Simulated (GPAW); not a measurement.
# Work function of 1T-SnS2 monolayer at several levels, part 2 of 2

Aim: the work function of both faces of 1T-SnS2 monolayer, and its spread over functionals and bases. Where a layer proves gapped, the work function hangs on where the smearing puts the Fermi level, and the band edges take its place.

GPAW 26.7.0; GPAW, PAW setups; layer in a repeated cell with vacuum, relaxation of atoms and in-plane cell (the session's first sound run).

So far, upper work function (eV): step 3 (the slab's potential, PBE, GPAW) 5.99; step 5 (revPBE) 5.89; step 6 (RPBE) 5.89; step 7 (GPAW, PAW setups) 6.21; step 8 (LDA) 6.24.

## 9. Real-space grid: mode = "fd" (continued)

Level of this step: GPAW, PAW setups; slab in vacuum (GPAW).

Table of electrostatic potential energy of an electron (without an applied field's), less the Fermi level, planar mean by z:

| z (Å) | electrostatic potential energy of an electron (without an applied field's), less the Fermi level, planar mean (eV) |
| --- | --- |
| 0.0 | 5.99 |
| 0.5 | 5.99 |
| 1.0 | 5.99 |
| 1.5 | 5.99 |
| 2.0 | 5.99 |
| 2.5 | 5.99 |
| 3.0 | 5.99 |
| 3.5 | 5.99 |
| 4.0 | 5.99 |
| 4.5 | 5.99 |
| 5.0 | 5.99 |
| 5.5 | 5.98 |
| 6.0 | 5.92 |
| 6.5 | 5.63 |
| 7.0 | 4.26 |
| 7.5 | -1.72 |
| 8.0 | -12.9 |
| 8.5 | -5.62 |
| 9.0 | -8.66 |
| 9.5 | -15.9 |
| 10.0 | -7.82 |
| 10.5 | -6.12 |
| 11.0 | -12.6 |
| 11.5 | -0.800 |
| 12.0 | 4.48 |
| 12.5 | 5.67 |
| 13.0 | 5.92 |
| 13.5 | 5.97 |
| 14.0 | 5.99 |
| 14.5 | 5.99 |
| 15.0 | 5.99 |
| 15.5 | 5.99 |
| 16.0 | 5.99 |
| 16.5 | 5.99 |
| 17.0 | 5.99 |
| 17.5 | 5.99 |
| 18.0 | 5.99 |
| 18.5 | 5.99 |

The highest filled level lies 0.841 eV under the Fermi level, so the ionisation energy from the upper face is 5.989 + 0.841 = 6.830 eV, against 6.831 eV in the base run.

## 10. Atomic orbitals: mode = "lcao"

Atom-centred orbitals end a few angstrom from the surface, which tests how much the density's tail matters.

File run.py:

```python
import json
import numpy as np
from ase import Atoms
from gpaw import GPAW

slab = Atoms(
    ['S', 'Sn', 'S'],
    positions=[
        [1.84803, 1.06696, 8.00000],
        [0.00000, 0.00000, 9.47746],
        [0.00000, 2.13393, 10.95492]],
    cell=[[3.69607, 0.0, 0.0], [-1.84803, 3.20088, 0.0], [0.0, 0.0, 18.9549]],
    pbc=[True, True, False])

slab.calc = GPAW(mode='lcao', basis='dzp', h=0.18, xc='PBE', kpts={'size': (9, 9, 1), 'gamma': True},
                 occupations={'name': 'fermi-dirac', 'width': 0.05}, nbands='120%',
                 convergence={'density': 1e-05}, maxiter=200,
                 poissonsolver={'dipolelayer': 'xy'},
                 symmetry={'tolerance': 1e-3}, txt='slab.txt')
result = {}
energy = slab.get_potential_energy()
fermi = slab.calc.get_fermi_level()
v = slab.calc.get_electrostatic_potential().mean((0, 1)) - fermi
n = slab.calc.get_pseudo_density().mean((0, 1))
L = slab.cell[2, 2]
z = np.arange(len(v)) * L / len(v)
low, high = slab.positions[:, 2].min(), slab.positions[:, 2].max()
below, above = np.interp([low - 5.8, high + 5.8], z, v)
slopes = [np.interp(x, z, np.gradient(v, z)) for x in (low - 5.8, high + 5.8)]
eps = np.array([[slab.calc.get_eigenvalues(k, s) for k in range(len(slab.calc.get_ibz_k_points()))]
                for s in range(slab.calc.get_number_of_spins())]) - fermi
top, bottom = eps[eps < 0].max(), eps[eps > 0].min()
dipole = slab.get_dipole_moment()[2]
print(f'energy {energy:.4f} eV, Fermi level {fermi:.4f} eV, dipole {dipole:.5f} e A')
print(f'potential 5.8 A off the faces, from the Fermi level: lower {below:.4f} eV, upper {above:.4f} eV')
print(f'slope of the potential there: lower {slopes[0]:.5f}, upper {slopes[1]:.5f} eV/A')
print(f'nearest levels on the mesh: {top:.4f} and {bottom:.4f} eV')
print('magnetic moment', round(slab.get_magnetic_moment(), 3))
result.update(energy=energy, fermi=fermi, dipole=dipole, below=below, above=above, slopes=slopes, edges=[top, bottom],
              z=z.tolist(), v=v.tolist(), n=n.tolist(), positions=slab.positions.tolist(),
              forces=slab.get_forces(apply_constraint=False).tolist(), moments=slab.get_magnetic_moments().tolist())
json.dump(result, open('result.json', 'w'))
```

Started as:

```bash
OMP_NUM_THREADS=1 OPENBLAS_NUM_THREADS=1 python run.py
```

Log:

```text
energy -12.3075 eV, Fermi level -5.8749 eV, dipole 0.00034 e A
potential 5.8 A off the faces, from the Fermi level: lower 5.8764 eV, upper 5.8734 eV
slope of the potential there: lower -0.00000, upper -0.00000 eV/A
nearest levels on the mesh: -0.8550 and 0.8282 eV
magnetic moment 0.0
```

Wall time 14 s (1 thread of Arm Neoverse V2, shared host); peak memory 0.22 GiB.

This step gave:

* levels nearest the Fermi level on the mesh: -0.8550, 0.8282 eV from the Fermi level
* upper work function: 5.873 eV
* lower work function: 5.876 eV
* upper ionisation energy: 6.728 eV

Electrostatic potential energy of an electron (without an applied field's), less the Fermi level, planar mean against z:

| z (Å) | electrostatic potential energy of an electron (without an applied field's), less the Fermi level, planar mean (eV) |
| --- | --- |
| 0 | 5.87 |
| 1 | 5.88 |
| 2 | 5.88 |
| 3 | 5.88 |
| 4 | 5.88 |
| 5 | 5.88 |
| 6 | 5.85 |
| 7 | 4.28 |
| 8 | -13.0 |
| 9 | -8.87 |
| 10 | -8.03 |
| 11 | -12.6 |
| 12 | 4.50 |
| 13 | 5.85 |
| 14 | 5.87 |
| 15 | 5.87 |
| 16 | 5.87 |
| 17 | 5.87 |
| 18 | 5.87 |

The highest filled level lies 0.855 eV under the Fermi level, so the ionisation energy from the upper face is 5.873 + 0.855 = 6.728 eV, against 6.831 eV in the base run.

## 11. The ladder

Times are for 1 thread of Arm Neoverse V2, shared host. Results by setting:

| no. | run | upper ionisation energy (eV) | time | memory (GiB) |
| --- | --- | --- | --- | --- |
| 1 | pw | 6.831 | 20 s | 0.19 |
| 2 | vdW DF2 | 7.201 | 26 s | 0.34 |
| 3 | revPBE | 6.760 | 21 s | 0.19 |
| 4 | RPBE | 6.771 | 20 s | 0.19 |
| 5 | optPBE vdW | 7.054 | 26 s | 0.35 |
| 6 | LDA | 6.992 | 19 s | 0.19 |
| 7 | fd | 6.830 | 56 s | 0.38 |
| 8 | lcao | 6.728 | 14 s | 0.22 |

## 12. Side by side

Results and costs are gathered.

This step: comparison of work functions, dipole and cost (GPAW 26.7.0).

Ladder, by row:

| step | code | work function, upper (eV) | work function, lower (eV) | dipole (e Å) | wall time (s) | peak memory (GiB) | threads |
| --- | --- | --- | --- | --- | --- | --- | --- |
| pw | GPAW | 5.991 | 5.994 | 3.54e-4 | 19.5 | 0.19 | 1 |
| vdW-DF2 | GPAW | 6.389 | 6.392 | 3.54e-4 | 26.19 | 0.34 | 1 |
| revPBE | GPAW | 5.889 | 5.892 | 3.54e-4 | 20.52 | 0.19 | 1 |
| RPBE | GPAW | 5.889 | 5.892 | 3.54e-4 | 19.85 | 0.19 | 1 |
| optPBE-vdW | GPAW | 6.21 | 6.213 | 3.54e-4 | 25.73 | 0.35 | 1 |
| LDA | GPAW | 6.243 | 6.246 | 3.54e-4 | 18.85 | 0.19 | 1 |
| fd | GPAW | 5.989 | 5.991 | 3.40e-4 | 55.57 | 0.38 | 1 |
| lcao | GPAW | 5.873 | 5.876 | 3.40e-4 | 13.54 | 0.22 | 1 |

## 13. Outcome

```json
{
  "work function, both faces (Fermi level placed in the gap by the smearing)": "5.99 eV",
  "ionisation energy from the upper face (highest filled level on the mesh)": "6.83 eV",
  "electron affinity from the upper face (lowest empty Kohn-Sham level on the mesh)": "5.18 eV",
  "dipole along the normal": "3.5e-4 e Å, near the numerical noise"
}
```

In words: With plane waves and PBE the ionisation energy from the upper face is 6.83 eV and the Kohn-Sham electron affinity 5.18 eV. The levels nearest the Fermi level on the mesh lie 1.65 eV apart, so the slab is gapped there: the smearing puts the Fermi level inside the gap, and from either face the ionisation energy is the work function plus 0.84 eV. Both are Kohn-Sham levels on the mesh, and semilocal gaps are too small, so the affinity tends to come out too large and the ionisation energy too small. Work functions of a gapped slab move with the place of the Fermi level in the gap; over the runs without a planted fault the highest filled level on the mesh lies 6.73 (lcao) to 7.20 eV (vdW-DF2) under the upper vacuum level. The small printed dipole stands for a step of -5.4 meV from the lower to the upper face, and the probes find -3.0 meV; values this small are near the numerical noise of both. The layer's cell and atoms come from the relaxation; spin-orbit coupling and temperature are left out.

[Logs are printed without paths, hosts, clocks, repeated set-up lines and the standing remarks that a program may print on its own settings, such as how far it seeks lower states.]

[Hosts, paths, dates, database ids (printed as entryN), source tags and the programs' standing remarks are cut or masked in the printed files.]
